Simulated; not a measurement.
# Stack of Ti2CO2 MXene under Ti2NCl2 MXene, unshifted in a perpendicular field

Wanted: the out-of-plane response of the stack of Ti2CO2 MXene under Ti2NCl2 MXene, unshifted. A positive field points along +c.

Program: an electronic-structure code. Level of theory: plane-wave DFT, r2SCAN-D4, built-in PAW. Results are calculated unless marked as measured.

## 1. The starting structure

The cell holds 10 atoms: 2 O, 4 Ti, 1 C, 2 Cl and 1 N. Cell: a = 3.064 Å, b = 3.064 Å, c = 57.994 Å, α = 90.0°, β = 90.0°, γ = 120.0°. Regions: layer 1: Ti2CO2 MXene, 5 atoms (2 O, 2 Ti and 1 C); layer 2: Ti2NCl2 MXene, 5 atoms (2 Cl, 2 Ti and 1 N). Vacuum lies along c.

## 2. Relaxation

The starting cell is a guess, so the in-plane lattice and the atoms are relaxed first, with the slab cut off from its images along the normal.

Contents of input.yaml:

```yaml
crystal:
  lattice:
    - [3.06449, 0.0, 0.0]
    - [-1.532245, 2.6539261896, 0.0]
    - [0.0, 0.0, 57.9937264598]
  atoms:
    - { symbol: O, position: [0.3333333333, 0.6666666667, 0.3836621883] }
    - { symbol: Ti, position: [0.6666666667, 0.3333333333, 0.4025997195], spin: 1.0 }
    - { symbol: C, position: [0.0, 0.0, 0.4236928995] }
    - { symbol: Ti, position: [0.3333333333, 0.6666666667, 0.4447860794], spin: 1.0 }
    - { symbol: O, position: [0.6666666667, 0.3333333333, 0.4637236106] }
    - { symbol: Cl, position: [0.3333333333, 0.6666666667, 0.5154533439] }
    - { symbol: Ti, position: [0.6666666667, 0.3333333333, 0.5452888642], spin: 1.0 }
    - { symbol: "N", position: [0.0, 0.0, 0.5658955778] }
    - { symbol: Ti, position: [0.3333333333, 0.6666666667, 0.5865022914], spin: 1.0 }
    - { symbol: Cl, position: [0.6666666667, 0.3333333333, 0.6163378117] }
  periodic: [true, true, false]
magnetization:
  spin_polarized: true
kpoints:
  mp_grid: { grid: [12, 12, 1] }
hamiltonian:
  xc: r2scan
  dispersion: d4
scf:
  occupations: { method: fermi_dirac, width: 0.05 }
  convergence: { dr2_threshold: 1.0e-09 }
relax:
  f_tol: 0.004
  max_steps: 90
  cell: {}
output:
  write_potential: true
  write_density: true
  volumetric_format: npy
```

Launch:

```sh
> dft run input.yaml --threads 4 --pin off --max-ram 12288MiB --backend cpu --events-out ev --progress --plain --runs-dir out
```

Numbers of over 12 decimals in the logs are rounded to 6 here.

Output:

```text
Warning: relax.cell: scf.convergence.dr2_threshold = 1e-9 eV is looser than the 1.81174129905e-10 eV advised for a relaxation that steers and ends on the stress (1e-10 eV for each atom of the cell: 10, times the square of relax.cell.stress_2d_tol = 0.05 N/m over 23.5 Å (the atoms' height at the walk's start and 5 Å past either face), 2.128e-2 GPa, over a crystal's default 0.05). What an SCF threshold leaves in a stress goes as its square root, and in the free energy as the threshold itself, and one threshold admits the most on a small cell: [figures from the program's tests cut] Set scf.convergence.dr2_threshold to 1.81174129905e-10 eV or tighter. [rest of the remark cut]
Engine: dft, x86_64-unknown-linux-gnu
Pseudopotentials: kind: paw
Pseudopotential: O, paw, valence charge 6, recommended cutoff 500 eV (meta_gga), O.paw
Pseudopotential: Ti, paw, valence charge 12, recommended cutoff 500 eV (meta_gga), Ti.paw
Pseudopotential: C, paw, valence charge 4, recommended cutoff 500 eV (meta_gga), C.paw
Pseudopotential: Cl, paw, valence charge 7, recommended cutoff 500 eV (meta_gga), Cl.paw
Pseudopotential: N, paw, valence charge 5, recommended cutoff 500 eV (meta_gga), N.paw
Functional definition: r2SCAN
  parameter k0 = 0.174
  parameter k1 = 0.065
  parameter a1 = 4.9479
  exchange = r2scan_x(k0 = k0, k1 = k1, a1 = a1)
  correlation = r2scan_c
Crystal: 10 atoms, lattice volume = 471.659 Å³
Basis set: ecut = 500 eV, 12091 PW (Γ), exchange–correlation on 96×96×1728 points (64 copies of the dense FFT grid, shifted against one another)
Bands: 54, of which v1, the nominal top of the filled ones, is band 42 counted from 1 (41 counted from 0)
Symmetry: 6 space group operations
Space group: P3m1 (ITA 156), of the structure as read, at distance tolerance 7.8e-5 Å
Magnetic group: BNS 156.49 (UNI 1279), of the structure as read, at distance tolerance 7.8e-5 Å
k-points: 19 of 144 (time reversal used)
Non-local potential: O, projectors of the file, l = 0: 2, l = 1: 2, l = 2: 1
Non-local potential: Ti, projectors of the file, l = 0: 3, l = 1: 2, l = 2: 3, l = 3: 1
Non-local potential: C, projectors of the file, l = 0: 2, l = 1: 2, l = 2: 1
Non-local potential: Cl, projectors of the file, l = 0: 2, l = 1: 2, l = 2: 2
Non-local potential: N, projectors of the file, l = 0: 2, l = 1: 2, l = 2: 1
PAW form: soft (Blöchl's): semilocal exchange-correlation on the pseudo side does not see the compensation charge
PAW frozen core: O, regenerated for the run's functional (the file was generated under x = pbe(κ = 0.804, μ = 0.219515), c = pbe(β = 0.066725))
PAW frozen core: Ti, regenerated for the run's functional (the file was generated under x = pbe(κ = 0.804, μ = 0.219515), c = pbe(β = 0.066725))
PAW frozen core: C, regenerated for the run's functional (the file was generated under x = pbe(κ = 0.804, μ = 0.219515), c = pbe(β = 0.066725))
PAW frozen core: Cl, regenerated for the run's functional (the file was generated under x = pbe(κ = 0.804, μ = 0.219515), c = pbe(β = 0.066725))
PAW frozen core: N, regenerated for the run's functional (the file was generated under x = pbe(κ = 0.804, μ = 0.219515), c = pbe(β = 0.066725))
PAW one-centre angular grid: O, 302 points (default); XC on 160 Gauss nodes
PAW one-centre angular grid: Ti, 590 points (default); XC on 160 Gauss nodes
PAW one-centre angular grid: C, 302 points (default); XC on 239 of its mesh's 2573 points in the sphere
PAW one-centre angular grid: Cl, 302 points (default); XC on 160 Gauss nodes
PAW one-centre angular grid: N, 302 points (default); XC on 160 Gauss nodes
Starting moments: Σ|m| = 4 μB on 4 of 10 sites
Initial wavefunctions: pseudopotential atomic-orbital guess
Functional: x = r2scan, c = r2scan; τ floored in thin density (d = 2e-4 eV/Å³)
SCF iter   1: F=—  HF=-13984.253400 eV  |F-HF|=—  |Δ(HF+E_count)|=         —  Δρ=4.84e-2 (↑4.84e-2 ↓3.73e-2)  dr2=1.38e2  dr2_τ=8.02e-1  dr2_m=8.32e-1  M=1.389 μB ∫|m|=1.894 μB  β_m=0.46  ethr=3.10e-3  ⟨swp⟩=10.8  Hψ=12652  notcnv=0
Mixer restart at iter 1: flushing history
preconditioner: auto → LDOS  [metal: Δε(μ)=0.041 eV  Ē_g=10.751 eV  σ=0.050 eV  W_gap=0.20  n_scr=36 (ndim 8)  ℏωp=12.2 eV  f_vac=0.710  D(μ)=2.44/eV (n_scr^D=16)]
spin=Collinear: LDOS preconditioning applied to the charge; magnetization (m = ρ↑ − ρ↓) channel mixes plain (no charge-response kernel on spin).
SCF iter   2: F=—  HF=-13974.791122 eV  |F-HF|=—  |Δ(HF+E_count)|=    9.46e0  Δρ=2.19e-2 (↑2.19e-2 ↓1.61e-2)  dr2=4.24e1  dr2_τ=1.20e-1  dr2_m=2.37e-1  M=1.333 μB ∫|m|=1.817 μB  β_m=1.00  ethr=3.10e-3  ⟨swp⟩=5.0  Hψ=5732  notcnv=0  defer=129  κ⁻¹=1.0e0(r=1)
SCF iter   3: F=—  HF=-13972.457077 eV  |F-HF|=—  |Δ(HF+E_count)|=    2.33e0  Δρ=1.09e-2 (↑9.84e-3 ↓1.09e-2)  dr2=1.20e0  dr2_τ=2.61e-2  dr2_m=4.40e-2  M=0.655 μB ∫|m|=1.299 μB  β_m=0.54  ethr=3.10e-3  ⟨swp⟩=4.4  Hψ=5523  notcnv=0  defer=117  κ⁻¹=3.5e-2(r=2)
SCF iter   4: F=—  HF=-13972.868907 eV  |F-HF|=—  |Δ(HF+E_count)|=   4.12e-1  Δρ=4.70e-3 (↑4.70e-3 ↓4.19e-3)  dr2=1.84e-1  dr2_τ=4.08e-3  dr2_m=2.08e-2  M=0.599 μB ∫|m|=1.112 μB  β_m=0.98  ethr=1.45e-3  ⟨swp⟩=4.0  Hψ=4242  notcnv=0  defer=115  κ⁻¹=7.8e-3(r=3)
SCF iter   5: F=—  HF=-13973.172811 eV  |F-HF|=—  |Δ(HF+E_count)|=         —  Δρ=4.01e-3 (↑4.01e-3 ↓3.83e-3)  dr2=1.15e-1  dr2_τ=3.16e-3  dr2_m=4.15e-2  M=0.150 μB ∫|m|=0.443 μB  β_m=0.41  ethr=2.22e-4  ⟨swp⟩=3.3  Hψ=4173  notcnv=0  defer=114  κ⁻¹=7.8e-3(r=3)
SCF iter   6: F=—  HF=-13973.181949 eV  |F-HF|=—  |Δ(HF+E_count)|=   9.14e-3  Δρ=3.25e-3 (↑3.25e-3 ↓2.99e-3)  dr2=4.21e-2  dr2_τ=8.45e-4  dr2_m=2.54e-2  M=0.111 μB ∫|m|=0.375 μB  β_m=0.30  ethr=1.39e-4  ⟨swp⟩=2.1  Hψ=2578  notcnv=0  defer=115  κ⁻¹=1.2e-4(r=4)
SCF iter   7: F=—  HF=-13973.197412 eV  |F-HF|=—  |Δ(HF+E_count)|=   1.55e-2  Δρ=7.72e-4 (↑7.07e-4 ↓7.72e-4)  dr2=6.68e-3  dr2_τ=8.05e-5  dr2_m=1.55e-3  M=0.017 μB ∫|m|=0.121 μB  β_m=0.30  ethr=5.07e-5  ⟨swp⟩=3.2  Hψ=4800  notcnv=0  defer=126  κ⁻¹=1.5e-5(r=5)
SCF iter   8: F=—  HF=-13973.198571 eV  |F-HF|=—  |Δ(HF+E_count)|=   1.16e-3  Δρ=4.81e-4 (↑4.81e-4 ↓4.25e-4)  dr2=6.98e-4  dr2_τ=1.67e-5  dr2_m=7.02e-4  M=0.011 μB ∫|m|=0.092 μB  β_m=0.30  ethr=8.05e-6  ⟨swp⟩=3.0  Hψ=3561  notcnv=0  defer=114  κ⁻¹=9.7e-6(r=6)
SCF iter   9: F=—  HF=-13973.199445 eV  |F-HF|=—  |Δ(HF+E_count)|=   8.74e-4  Δρ=3.14e-4 (↑2.89e-4 ↓3.14e-4)  dr2=1.45e-4  dr2_τ=9.03e-6  dr2_m=3.54e-4  M=0.007 μB ∫|m|=0.064 μB  β_m=0.30  ethr=8.41e-7  ⟨swp⟩=3.3  Hψ=4431  notcnv=0  defer=112  κ⁻¹=1.7e-6(r=7)
[...]
SCF iter   3: F=—  HF=-13974.168241 eV  |F-HF|=—  |Δ(HF+E_count)|=   2.07e-4  Δρ=1.87e-5 (↑1.87e-5 ↓1.87e-5)  dr2=6.29e-7  dr2_τ=4.80e-6  dr2_m=1.44e-13  M=0.000 μB ∫|m|=0.000 μB  β_m=0.53  ethr=1.49e-9  ⟨swp⟩=3.4  Hψ=4146  notcnv=0  κ⁻¹=2.0e-2(r=2)
SCF iter   4: F=—  HF=-13974.168474 eV  |F-HF|=—  |Δ(HF+E_count)|=   2.32e-4  Δρ=1.02e-5 (↑1.02e-5 ↓1.02e-5)  dr2=1.46e-7  dr2_τ=5.84e-7  dr2_m=7.86e-14  M=0.000 μB ∫|m|=0.000 μB  β_m=1.00  ethr=7.57e-10  ⟨swp⟩=3.8  Hψ=4632  notcnv=0  κ⁻¹=5.7e-3(r=3)
SCF iter   5: F=—  HF=-13974.168626 eV  |F-HF|=—  |Δ(HF+E_count)|=   1.53e-4  Δρ=3.88e-6 (↑3.88e-6 ↓3.88e-6)  dr2=3.09e-8  dr2_τ=3.12e-8  dr2_m=2.49e-14  M=0.000 μB ∫|m|=0.000 μB  β_m=0.37  ethr=1.76e-10  ⟨swp⟩=4.3  Hψ=5283  notcnv=0  κ⁻¹=2.2e-3(r=4)
SCF iter   6: F=—  HF=-13974.168654 eV  |F-HF|=—  |Δ(HF+E_count)|=   2.76e-5  Δρ=1.72e-6 (↑1.72e-6 ↓1.72e-6)  dr2=1.03e-8  dr2_τ=4.92e-9  dr2_m=1.32e-14  M=0.000 μB ∫|m|=0.000 μB  β_m=0.30  ethr=3.72e-11  ⟨swp⟩=4.2  Hψ=5235  notcnv=0  κ⁻¹=4.0e-4(r=5)
SCF iter   7: F=—  HF=-13974.168663 eV  |F-HF|=—  |Δ(HF+E_count)|=   9.61e-6  Δρ=5.09e-7 (↑5.09e-7 ↓5.09e-7)  dr2=2.09e-9  dr2_τ=3.62e-10  dr2_m=4.31e-15  M=0.000 μB ∫|m|=0.000 μB  β_m=0.30  ethr=1.24e-11  ⟨swp⟩=4.2  Hψ=4833  notcnv=0  κ⁻¹=2.9e-5(r=6)
SCF iter   8: F=—  HF=-13974.168665 eV  |F-HF|=—  |Δ(HF+E_count)|=   1.41e-6  Δρ=2.21e-7 (↑2.21e-7 ↓2.21e-7)  dr2=1.18e-9  dr2_τ=5.98e-11  dr2_m=1.58e-15  M=0.000 μB ∫|m|=0.000 μB  β_m=0.35  ethr=2.52e-12  ⟨swp⟩=4.3  Hψ=5045  notcnv=0  κ⁻¹=8.4e-6(r=7)
SCF iter   9: F=-13974.168665 eV  HF=-13974.168665 eV  |F-HF|=1.32e-8  |Δ(HF+E_count)|=   1.30e-7  Δρ=6.46e-8 (↑6.46e-8 ↓6.45e-8)  dr2=2.32e-10  dr2_τ=4.51e-12  dr2_m=3.60e-16  M=0.000 μB ∫|m|=0.000 μB  ethr=1.20e-12  ⟨swp⟩=15.0  Hψ=14437  notcnv=0
the starting moments were not kept: the SCF closed with an absolute magnetisation of 4.2e-8 μB, where they sum to 4 μB in size (4 sites). That is at most 0.1 of that sum. Measured as dr2_m measures the in/out step, that magnetisation stands 1.6e-16 eV from none, at or under the dr2_threshold of 1.0e-9 eV: it is no larger than a step whose dr2_m would equal this threshold.
SCF 8 converged in 9 iterations: F = -13974.168665 eV  dr2 = 2.32e-10
relax step   8: F+E_penalty+E_count = -13974.16866500 eV  Δ(F+E_penalty+E_count) = -1.218e-3 eV  max|allowed force component| = 2.163e-3 eV/Å  Δτ_max = 0.0000 Å  P = -0.003 N/m  Ω = 482.255 Å³  fix = [c, alpha, beta]  reactions: c -0.000 N/m  stress off target by 2.64e-3 N/m on what of the cell is left free  SCF on the basis re-selected at this cell (its energy is not comparable with the rows above)  (9 SCF iters)
basis re-selected at this cell: Δ(F+E_penalty+E_count) = -1.218e-3 eV, ΔP = -0.002 N/m vs the last step (what re-selecting the basis moved, of the pressure what is left beyond the Pulay correction that the steps carried, after the strain that the cell walked since its last selection, with what the two solves' SCF thresholds leave and, on support functions, any second-order correction that the steps lacked; it is no m [...]
WARN: The output density's exchange-correlation potential varies sharply where the density is thin. Do not read a vacuum level from v_tot or v_xc, or from such a field of the output density. On a cell that repeats whose density bears no net charge and no dipole along the vacuum's axis use v_es (v_loc + v_h of the components); under efield.dipole_correction with no amplitude use v_es + v_field, which holds any externa [...]
SCF converged after 9 iterations
Stability not checked: this state was not tested for a lower state beside it, because the mixer in use, unlike msr1, does not test its closes by its own steps (another_mixer; see scf.mixing.algorithm and scf.lower_state_search)
Magnetization: 0.0000 μB (41.5000 up, 41.5000 down)
Absolute magnetization: 0.0000 μB (∫|ρ↑−ρ↓|, with the PAW one-centre terms)
Spin contamination: 0.0000 ħ² per cell (⟨S²⟩ above its minimum at these occupations)
Per-site moments (μB) at R_I (Å): [(6.188042938601633e-9, 0.818232), (-3.4567318992796474e-9, 0.818232), (8.982590687989226e-10, 0.908733), (1.1816511354248595e-9, 0.821379), (-1.842870553089693e-9, 0.821379), (3.126776255093502e-10, 1.014376), (-1.7714658025348555e-9, 0.856750), (1.4684989090005323e-9, 0.855626), (4.497865749527631e-9, 0.855626), (-2.2300412741158464e-9, 1.018658)]
Free energy (F): -13974.168665 eV
Harris-Foulkes:  -13974.168665 eV  (|F-HF|=1.32e-8)
Internal energy: -13974.144596 eV  (E = F + TS)
E sigma→0 (E₀):  -13974.156630 eV
Entropy (-TS):   -0.024069 eV (-2.407 meV/atom)
Fermi energy:    -4.663076 eV
--- Per-component energies (eV) ---
  E_band       = -2130.116268
  E_kinetic    = 1995.101756
  E_local      = -724589.648568  (includes V_loc(G=0)·N_el)
  E_nonlocal   = 243.293630
  E_hartree    = 361062.559233
  E_xc         = -841.978164
  E_vxc        = -1172.981449  (∫ρ·V_xc dr)
  E_paw        = -6104.934973  (= ΣΔE_a)
  E_vpaw       = -803.544185  (= ΣTr[D̂ρ^β])
  E_aug_tail   = 0.002505  (compensation charges beyond the density's cutoff)
  E_vtau       = 72.543205  (kinetic-family band-sum trace: ∫τ·v_τ [+ j·A + Jᵃ·Aᵃ] dr)
  E_ewald      = 354263.666937
  E_disp       = -0.802091  (pairwise vdW)
  E_core_change = -1.404862  (= ΣΔE_core)
  E_smearing   = -0.024069  (= −TS)
  E_closure    = -0.000000  (closes the sum)
  Σ components = -13974.168665   (vs F -13974.168665, Δ=0.00e0)
--- Forces (eV/Å), atoms counted from 1 ---
  atom   1  O     -0.00000000     0.00000000    -0.00011033
  atom   2  Ti     0.00000000     0.00000000     0.00096846
  atom   3  C      0.00000000     0.00000000    -0.00094813
  atom   4  Ti    -0.00000000    -0.00000000     0.00014692
  atom   5  O      0.00000000    -0.00000000    -0.00004875
  atom   6  Cl     0.00000000     0.00000000    -0.00097874
  atom   7  Ti     0.00000000    -0.00000000     0.00216482
  atom   8  N     -0.00000000    -0.00000000    -0.00044527
  atom   9  Ti     0.00000000     0.00000000    -0.00153873
  atom  10  Cl    -0.00000000    -0.00000000     0.00080791
  max |Σ_I F_I| component: 1.82e-5 eV/Å
--- 2D stress c σ (N/m, compression-positive) ---
       -0.002639       0.000000       0.000000
        0.000000      -0.002639      -0.000000
        0.000000      -0.000000      -0.000000
  P = ½ c Tr σ = -0.0026 N/m
--- Band table (eV; the first three rows and the last of 38) ---
  k-point 0 ↑: bands = [... 38 lower, -5.3779, -5.3779, -5.3338, -5.3338, -4.6499, -4.5098, -4.5098, -3.6161, ... 8 higher]
  k-point 1 ↑: bands = [... 38 lower, -6.0066, -5.7685, -5.4949, -5.2265, -4.6054, -4.2673, -4.0587, -3.7982, ... 8 higher]
  k-point 2 ↑: bands = [... 38 lower, -6.3419, -6.1272, -5.9103, -4.8647, -4.4787, -4.3569, -3.7278, -3.6471, ... 8 higher]
  k-point 18 ↓: bands = [... 38 lower, -8.0366, -7.9599, -4.7252, -4.6373, -4.6276, -4.0076, -3.6308, -3.6113, ... 8 higher]
  the weakly bound empty levels are not read free of the cell's end (no_gap_told)
--- Relaxed structure (7 steps of the walk, 7 accepted, 1 SCFs on fresh bases) ---
  F+E_penalty+E_count = -13974.16866500 eV   max|allowed force component| = 2.163e-3 eV/Å   (the final SCF, on the basis selected at the relaxed cell)
  cell:  # Å, volume = 482.2553 Å³
    - [3.098722, 0.0, 0]
    - [-1.549361, 2.683572, 0]
    - [0, 0, 57.9937264598]
  atoms:
    - { symbol: O, position: [0.333333, 0.666667, 0.390306] }
    - { symbol: Ti, position: [0.666667, 0.333333, 0.405079] }
    - { symbol: C, position: [0, 0, 0.427468] }
    - { symbol: Ti, position: [0.333333, 0.666667, 0.449634] }
    - { symbol: O, position: [0.666667, 0.333333, 0.464709] }
    - { symbol: Cl, position: [0.333333, 0.666667, 0.514850] }
    - { symbol: Ti, position: [0.666667, 0.333333, 0.543942] }
    - { symbol: N, position: [0, 0, 0.562134] }
    - { symbol: Ti, position: [0.333333, 0.666667, 0.580234] }
    - { symbol: Cl, position: [0.666667, 0.333333, 0.609586] }
```

The job ended after 9.6 min (4 threads of Intel Xeon Platinum 8259CL at 2.50GHz (Skylake/Cascade Lake), shared host; peak memory 2.6 GiB).

Relaxation path:

```tsv
step	energy less that of the first step (eV)	largest force component (eV/Å)	volume (Å³)
1	0.0000	4.1187	471.66
2	-0.9104	0.8561	487.08
3	-0.9548	0.3695	478.76
4	-0.9669	0.0690	482.10
5	-0.9674	0.0169	482.19
6	-0.9674	0.0054	482.26
7	-0.9674	0.0023	482.26
8*	-0.9686	0.0022	482.26
```

Relaxation steps marked * repeat the geometry before them on a plane-wave basis chosen anew for their cell, so energy and pressure can jump there.

Forces are held to the 6 operations that the run works with; a distortion that breaks them can't arise in this run.

```tsv
cell as run	before	after	change
a (Å)	3.064	3.099	+1.1 %
b (Å)	3.064	3.099	+1.1 %
```

The atoms that moved most (Å, along periodic axes as changes of fractional coordinates times the final cell, across vacuum about the mean position):

```tsv
atom	dx	dy	dz	length
Cl10	0.000	0.000	-0.392	0.392
O1	0.000	0.000	0.385	0.385
Ti9	0.000	0.000	-0.364	0.364
Ti4	0.000	0.000	0.281	0.281
C3	0.000	0.000	0.219	0.219
N8	0.000	0.000	-0.218	0.218
Ti2	0.000	0.000	0.144	0.144
Ti7	0.000	0.000	-0.078	0.078
```

This step gave:

- energy at zero smearing: -13974.1566 eV

The lattice constant a goes from 3.064 to 3.099 Å.

[end of part 1 of 3]

[Logs are printed without paths, hosts, clocks, repeated set-up lines and the standing remarks that a program may print on its own settings, such as how far it seeks lower states.]

[Hosts, paths, dates, database ids (printed as entryN), source tags and the programs' standing remarks are cut or masked in the printed files.]

[Maps of the electrostatic potential energy from the program leave out the sawtooth potential of an applied field or a dipole correction, so their vacuum need not be flat; planar profiles and work functions include it.]
